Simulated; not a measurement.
# CaVO3/CaTiO3/Rh: conductance for both polarities, part 2 of 6

Aim: does the conductance of CaVO3/CaTiO3/Rh change when the barrier's polarity is reversed? The lower electrode is CaVO3 perovskite(001), the upper one Rh fcc(001) sqrt2 x sqrt2; the barrier is CaTiO3 perovskite(001) (TiO2 and TiO2 faces). In the first transport cell, after relaxation, the nearest pair of electrode and barrier is O–Ti at 2.34 Å, along the normal, at the lower face and Rh–O at 2.24 Å, along the normal, at the upper one. A cell of one octahedron a layer forbids their tilts. All share a net of side 3.81 Å, which strains the lower electrode by +0.0 %, the upper one by -0.5 % and the barrier by -2.1 %, against typed lattice constants near PBE's. The first steps treat the bulk electrodes alone.

PBE DFT, plane waves, PAW files (the session's first sound run).

So far: The structure; The strained electrode, 5 atoms, electrode CaVO3 perovskite(001); Layer spacing of the electrode, 4 atoms, electrode Rh fcc(001) sqrt2 x sqrt2.

The structure was built from a prototype and need not be the compound's stable phase.

### 4. Relaxation, polarity started up

System of this step: CaVO3/CaTiO3/Rh. The cell holds 51 atoms: 26 O, 2 V, 8 Ca, 7 Ti and 8 Rh. Cell: a = 3.810 Å, b = 3.810 Å, c = 55.874 Å, α = 90.0°, β = 90.0°, γ = 90.0°. Vacuum lies along c.

Tunnelling depends exponentially on distance, so the interfaces are relaxed first. A short slab in vacuum serves: only the barrier and the layers next to it are taken over, and later cells can add or drop layers in the barrier's middle. The dipole correction removes the field that unlike faces would set up across the vacuum.

File input.yaml:

```yaml
crystal:
  lattice:
    - [3.81, 0.0, 0.0]
    - [0.0, 3.81, 0.0]
    - [0.0, 0.0, 55.8744623569]
  atoms:
    - { symbol: O, position: [0.5, 0.0, 0.1431781115] }
    - { symbol: O, position: [0.0, 0.5, 0.1431781115] }
    - { symbol: V, position: [0.5, 0.5, 0.1431781115] }
    - { symbol: O, position: [0.5, 0.5, 0.1772723993] }
    - { symbol: Ca, position: [0.0, 0.0, 0.1772723993] }
    - { symbol: O, position: [0.5, 0.0, 0.2113666871] }
    - { symbol: O, position: [0.0, 0.5, 0.2113666871] }
    - { symbol: V, position: [0.5, 0.5, 0.2113666871] }
    - { symbol: O, position: [0.5, 0.5, 0.2454609749] }
    - { symbol: Ca, position: [0.0, 0.0, 0.2454609749] }
    - { symbol: O, position: [0.5, 0.0, 0.2850139282] }
    - { symbol: O, position: [0.0, 0.5, 0.2850139282] }
    - { symbol: Ti, position: [0.5, 0.5, 0.2889513262] }
    - { symbol: O, position: [0.5, 0.5, 0.3203252299] }
    - { symbol: Ca, position: [0.0, 0.0, 0.324262628] }
    - { symbol: O, position: [0.5, 0.0, 0.3556365316] }
    - { symbol: O, position: [0.0, 0.5, 0.3556365316] }
    - { symbol: Ti, position: [0.5, 0.5, 0.3595739297] }
    - { symbol: O, position: [0.5, 0.5, 0.3909478334] }
    - { symbol: Ca, position: [0.0, 0.0, 0.3948852315] }
    - { symbol: O, position: [0.5, 0.0, 0.4262591351] }
    - { symbol: O, position: [0.0, 0.5, 0.4262591351] }
    - { symbol: Ti, position: [0.5, 0.5, 0.4301965332] }
    - { symbol: O, position: [0.5, 0.5, 0.4615704369] }
    - { symbol: Ca, position: [0.0, 0.0, 0.4655078349] }
    - { symbol: O, position: [0.5, 0.0, 0.4968817386] }
    - { symbol: O, position: [0.0, 0.5, 0.4968817386] }
    - { symbol: Ti, position: [0.5, 0.5, 0.5008191367] }
    - { symbol: O, position: [0.5, 0.5, 0.5321930404] }
    - { symbol: Ca, position: [0.0, 0.0, 0.5361304384] }
    - { symbol: O, position: [0.5, 0.0, 0.5675043421] }
    - { symbol: O, position: [0.0, 0.5, 0.5675043421] }
    - { symbol: Ti, position: [0.5, 0.5, 0.5714417402] }
    - { symbol: O, position: [0.5, 0.5, 0.6028156438] }
    - { symbol: Ca, position: [0.0, 0.0, 0.6067530419] }
    - { symbol: O, position: [0.5, 0.0, 0.6381269456] }
    - { symbol: O, position: [0.0, 0.5, 0.6381269456] }
    - { symbol: Ti, position: [0.5, 0.5, 0.6420643437] }
    - { symbol: O, position: [0.5, 0.5, 0.6734382473] }
    - { symbol: Ca, position: [0.0, 0.0, 0.6773756454] }
    - { symbol: O, position: [0.5, 0.0, 0.7087495491] }
    - { symbol: O, position: [0.0, 0.5, 0.7087495491] }
    - { symbol: Ti, position: [0.5, 0.5, 0.7126869471] }
    - { symbol: Rh, position: [0.5, 0.0, 0.7536262647] }
    - { symbol: Rh, position: [0.0, 0.5, 0.7536262647] }
    - { symbol: Rh, position: [0.0, 0.0, 0.788024806] }
    - { symbol: Rh, position: [0.5, 0.5, 0.788024806] }
    - { symbol: Rh, position: [0.5, 0.0, 0.8224233472] }
    - { symbol: Rh, position: [0.0, 0.5, 0.8224233472] }
    - { symbol: Rh, position: [0.0, 0.0, 0.8568218885] }
    - { symbol: Rh, position: [0.5, 0.5, 0.8568218885] }
kpoints:
  mp_grid: { grid: [6, 6, 1] }
scf:
  occupations: { method: fermi_dirac, width: 0.1 }
  max_iter: 150
hamiltonian:
  xc: pbe
efield:
  axis: 3
  dipole_correction: true
relax:
  f_tol: 0.04
  max_steps: 90
output:
  forces: true
```

Started as:

```
> dft run input.yaml --threads 8 --pin off --max-ram 40960MiB --backend cuda --events-out ev --progress --plain --runs-dir out
```

Numbers of over 12 decimals in the logs are rounded to 6 here.

Output:

```text
[...]
concurrent solve slots: 5 of 8 are kept, ahead of what memory takes: no pass of the eigensolver takes more rounds on 5
[...]
Crystal: 51 atoms, lattice volume = 811.079 Å³
Basis set: ecut = 420 eV, 15827 PW (Γ), exchange–correlation on 54×54×750 points (8 copies of the dense FFT grid, shifted against one another)
Bands: 292, of which v1, the nominal top of the filled ones, is band 241 counted from 1 (240 counted from 0)
Symmetry: 8 space group operations
[...]
k-points: 10 of 36
[...]
SCF iter   1: F=—  HF=-103895.322403 eV  |F-HF|=—  |Δ(HF+E_count)|=         —  Δρ=4.33e-2  dr2=1.01e3  ethr=1.77e-3  p=0.068 e·Å  D=1.53e-2 V/Å  ΔV_dip=-0.85 eV  dr2_dipole=1.74e3  V_vac-E_F(+/−)=4.57/5.42 eV  ⟨swp⟩=7.3  Hψ=12021  notcnv=0  defer=114
efield: sawtooth ramp at fractional position 0.9500 (placed from the atoms, in the widest stretch of the axis that holds none; the zero of the levels goes with the place), width 0.1000; the density the first Hamiltonian is built on has a dipole p = 0.068 e·Å; the dipole correction subtracts the counter field D = 1.53e-2 V/Å, which shifts the + side's vacuum level by -0.85 eV against the − side's; the planar-averaged density in the ramp window peaks in size at 1.1e-4 e/Å³
[...]
SCF iter   2: F=—  HF=-103970.975874 eV  |F-HF|=—  |Δ(HF+E_count)|=    7.57e1  Δρ=2.75e-1  dr2=8.53e3  ethr=1.77e-3  p=-0.334 e·Å  D=-7.45e-2 V/Å  ΔV_dip=4.16 eV  dr2_dipole=1.67e4  V_vac-E_F(+/−)=5.69/1.53 eV  ⟨swp⟩=5.0  Hψ=8547  notcnv=0  defer=136  recentre
[...]
SCF iter  21: F=-103892.068905 eV  HF=-103892.068933 eV  |F-HF|=2.78e-5  |Δ(HF+E_count)|=   9.94e-7  Δρ=3.04e-5  dr2=2.29e-5  ethr=8.30e-9  p=-0.102 e·Å  D=-2.27e-2 V/Å  ΔV_dip=1.27 eV  dr2_dipole=1.27e-5  V_vac-E_F(+/−)=5.08/3.81 eV  ⟨swp⟩=3.0  Hψ=9093  notcnv=0
[...]
SCF 1 converged in 21 iterations: F = -103892.068905 eV  dr2 = 2.29e-5
[...]
relax step   2: F+E_penalty+E_count = -103892.95598004 eV  Δ(F+E_penalty+E_count) = -8.871e-1 eV  max|allowed force component| = 1.607e0 eV/Å  Δτ_max = 0.1949 Å  (12 SCF iters, dr2 threshold 1.00e-4 eV, accepted)
[...]
SCF 4 converged in 11 iterations: F = -103893.752989 eV  dr2 = 1.10e-5
[...]
relax step   5: F+E_penalty+E_count = -103893.77899544 eV  Δ(F+E_penalty+E_count) = -2.601e-2 eV  max|allowed force component| = 3.642e-1 eV/Å  Δτ_max = 0.0391 Å  (10 SCF iters, dr2 threshold 2.09e-5 eV, accepted)
[...]
SCF 7 converged in 11 iterations: F = -103893.822248 eV  dr2 = 1.31e-5
[...]
relax step   8: F+E_penalty+E_count = -103893.84925624 eV  Δ(F+E_penalty+E_count) = -2.701e-2 eV  max|allowed force component| = 1.996e-1 eV/Å  Δτ_max = 0.1689 Å  (11 SCF iters, dr2 threshold 4.04e-5 eV, accepted)
[...]
SCF 10 converged in 13 iterations: F = -103893.864831 eV  dr2 = 2.29e-6
[...]
relax step  11: F+E_penalty+E_count = -103893.86820773 eV  Δ(F+E_penalty+E_count) = -3.377e-3 eV  max|allowed force component| = 6.109e-2 eV/Å  Δτ_max = 0.0375 Å  (10 SCF iters, dr2 threshold 3.70e-5 eV, accepted)
[...]
SCF converged after 13 iterations
[...]
atom  26  O      0.00000000     0.00000000    -0.00868146
  atom  27  O      0.00000000     0.00000000    -0.00868146
  atom  28  Ti     0.00000000     0.00000000     0.02149188
  atom  29  O     -0.00000000     0.00000000    -0.00393377
  atom  30  Ca     0.00000000     0.00000000    -0.00447603
  atom  31  O     -0.00000000     0.00000000    -0.01005601
  atom  32  O     -0.00000000     0.00000000    -0.01005601
  atom  33  Ti    -0.00000000     0.00000000     0.02777756
  atom  34  O     -0.00000000     0.00000000    -0.00876138
  atom  35  Ca    -0.00000000     0.00000000    -0.00508497
  atom  36  O      0.00000000     0.00000000    -0.00016422
  atom  37  O      0.00000000     0.00000000    -0.00016422
  atom  38  Ti    -0.00000000     0.00000000     0.00520269
  atom  39  O     -0.00000000     0.00000000    -0.01240668
  atom  40  Ca    -0.00000000     0.00000000     0.01374836
  atom  41  O      0.00000000     0.00000000     0.00210310
  atom  42  O     -0.00000000     0.00000000     0.00210310
  atom  43  Ti     0.00000000     0.00000000    -0.00873571
  atom  44  Rh    -0.00000000     0.00000000     0.00145203
  atom  45  Rh     0.00000000     0.00000000     0.00145203
  atom  46  Rh    -0.00000000     0.00000000     0.00440027
  atom  47  Rh    -0.00000000     0.00000000     0.00223781
  atom  48  Rh    -0.00000000     0.00000000    -0.00462343
  atom  49  Rh     0.00000000     0.00000000    -0.00462343
  atom  50  Rh    -0.00000000     0.00000000     0.00383054
  atom  51  Rh     0.00000000     0.00000000     0.00354218
  max |Σ_I F_I| component: 9.84e-5 eV/Å
--- Relaxed structure (12 steps of the walk, 12 accepted, 0 SCFs on fresh bases) ---
  F+E_penalty+E_count = -103893.86867145 eV   max|allowed force component| = 3.202e-2 eV/Å
  atoms:
    - { symbol: O, position: [0.5, 0.0, 0.134974] }
    - { symbol: O, position: [0, 0.5, 0.134974] }
    - { symbol: V, position: [0.5, 0.5, 0.137357] }
    - { symbol: O, position: [0.5, 0.5, 0.168513] }
    - { symbol: Ca, position: [0, 0.0, 0.169509] }
    - { symbol: O, position: [0.5, 0.0, 0.201593] }
    - { symbol: O, position: [0, 0.5, 0.201593] }
    - { symbol: V, position: [0.5, 0.5, 0.205097] }
    - { symbol: O, position: [0.5, 0.5, 0.236200] }
    - { symbol: Ca, position: [0, 0.0, 0.244238] }
    - { symbol: O, position: [0.5, 0.0, 0.271432] }
    - { symbol: O, position: [0, 0.5, 0.271432] }
    - { symbol: Ti, position: [0.5, 0.5, 0.278118] }
    - { symbol: O, position: [0.5, 0.5, 0.310210] }
    - { symbol: Ca, position: [0, 0.0, 0.320103] }
    - { symbol: O, position: [0.5, 0.0, 0.346682] }
    - { symbol: O, position: [0, 0.5, 0.346682] }
    - { symbol: Ti, position: [0.5, 0.5, 0.353159] }
    - { symbol: O, position: [0.5, 0.5, 0.385276] }
    - { symbol: Ca, position: [0, 0.0, 0.395236] }
    - { symbol: O, position: [0.5, 0.0, 0.421769] }
    - { symbol: O, position: [0, 0.5, 0.421769] }
    - { symbol: Ti, position: [0.5, 0.5, 0.428206] }
    - { symbol: O, position: [0.5, 0.5, 0.460349] }
    - { symbol: Ca, position: [0, 0.0, 0.470153] }
    - { symbol: O, position: [0.5, 0.0, 0.496732] }
    - { symbol: O, position: [0, 0.5, 0.496732] }
    - { symbol: Ti, position: [0.5, 0.5, 0.503068] }
    - { symbol: O, position: [0.5, 0.5, 0.535255] }
    - { symbol: Ca, position: [0, 0.0, 0.544844] }
    - { symbol: O, position: [0.5, 0.0, 0.571500] }
    - { symbol: O, position: [0, 0.5, 0.571500] }
    - { symbol: Ti, position: [0.5, 0.5, 0.577623] }
    - { symbol: O, position: [0.5, 0.5, 0.609911] }
    - { symbol: Ca, position: [0, 0.0, 0.618957] }
    - { symbol: O, position: [0.5, 0.0, 0.645811] }
    - { symbol: O, position: [0, 0.5, 0.645811] }
    - { symbol: Ti, position: [0.5, 0.5, 0.651566] }
    - { symbol: O, position: [0.5, 0.5, 0.684039] }
    - { symbol: Ca, position: [0, 0.0, 0.692081] }
    - { symbol: O, position: [0.5, 0.0, 0.718323] }
    - { symbol: O, position: [0, 0.5, 0.718323] }
    - { symbol: Ti, position: [0.5, 0.5, 0.723789] }
    - { symbol: Rh, position: [0.5, 0.0, 0.758380] }
    - { symbol: Rh, position: [0, 0.5, 0.758380] }
    - { symbol: Rh, position: [0, 0.0, 0.792726] }
    - { symbol: Rh, position: [0.5, 0.5, 0.793383] }
    - { symbol: Rh, position: [0.5, 0.0, 0.827311] }
    - { symbol: Rh, position: [0, 0.5, 0.827311] }
    - { symbol: Rh, position: [0, 0.0, 0.860710] }
    - { symbol: Rh, position: [0.5, 0.5, 0.860484] }
```

It took 18 s on 1 × NVIDIA GB200 with 8 threads of Arm Neoverse V2, shared host; peak memory 1.6 GiB.

This run has no spin polarisation, although V can carry a moment.

Relaxation path:

```
step  energy less that of the first step (eV)  largest force component (eV/Å)
   1                                   0.0000                          2.4597
   2                                  -0.8871                          1.6072
   3                                  -1.5879                          0.4691
   4                                  -1.6841                          0.4956
   5                                  -1.7101                          0.3642
   6                                  -1.7318                          0.2617
   7                                  -1.7533                          0.2798
   8                                  -1.7804                          0.1996
   9                                  -1.7926                          0.1252
  10                                  -1.7959                          0.3067
  11                                  -1.7993                          0.0611
  12                                  -1.7998                          0.0320
```

The run keeps the 8 symmetry operations that it works with, so distortions that break them were not tested.

The atoms that moved most (Å):

```
atom     dx     dy      dz  length
Ca40  0.000  0.000   0.822   0.822
 O11  0.000  0.000  -0.759   0.759
 O12  0.000  0.000  -0.759   0.759
Ca35  0.000  0.000   0.682   0.682
Ti43  0.000  0.000   0.620   0.620
Ti13  0.000  0.000  -0.605   0.605
 O39  0.000  0.000   0.592   0.592
 O14  0.000  0.000  -0.565   0.565
```

This step gave:

| Item | Value |
| --- | --- |
| free energy | -103893.8687 eV |
| Fermi energy | 8.631 eV |

The largest force component on a free atom ends at 0.032 eV/Å. At one or more of this run's solves the program warned of density in the dipole ramp over its bound, where dipole, forces and levels can be off.

(Part 2 of 6 ends here.)

[Logs are printed without paths, hosts, clocks, repeated set-up lines and the standing remarks that a program may print on its own settings, such as how far it seeks lower states.]

[Hosts, paths, dates, database ids (printed as entryN), source tags and the programs' standing remarks are cut or masked in the printed files.]
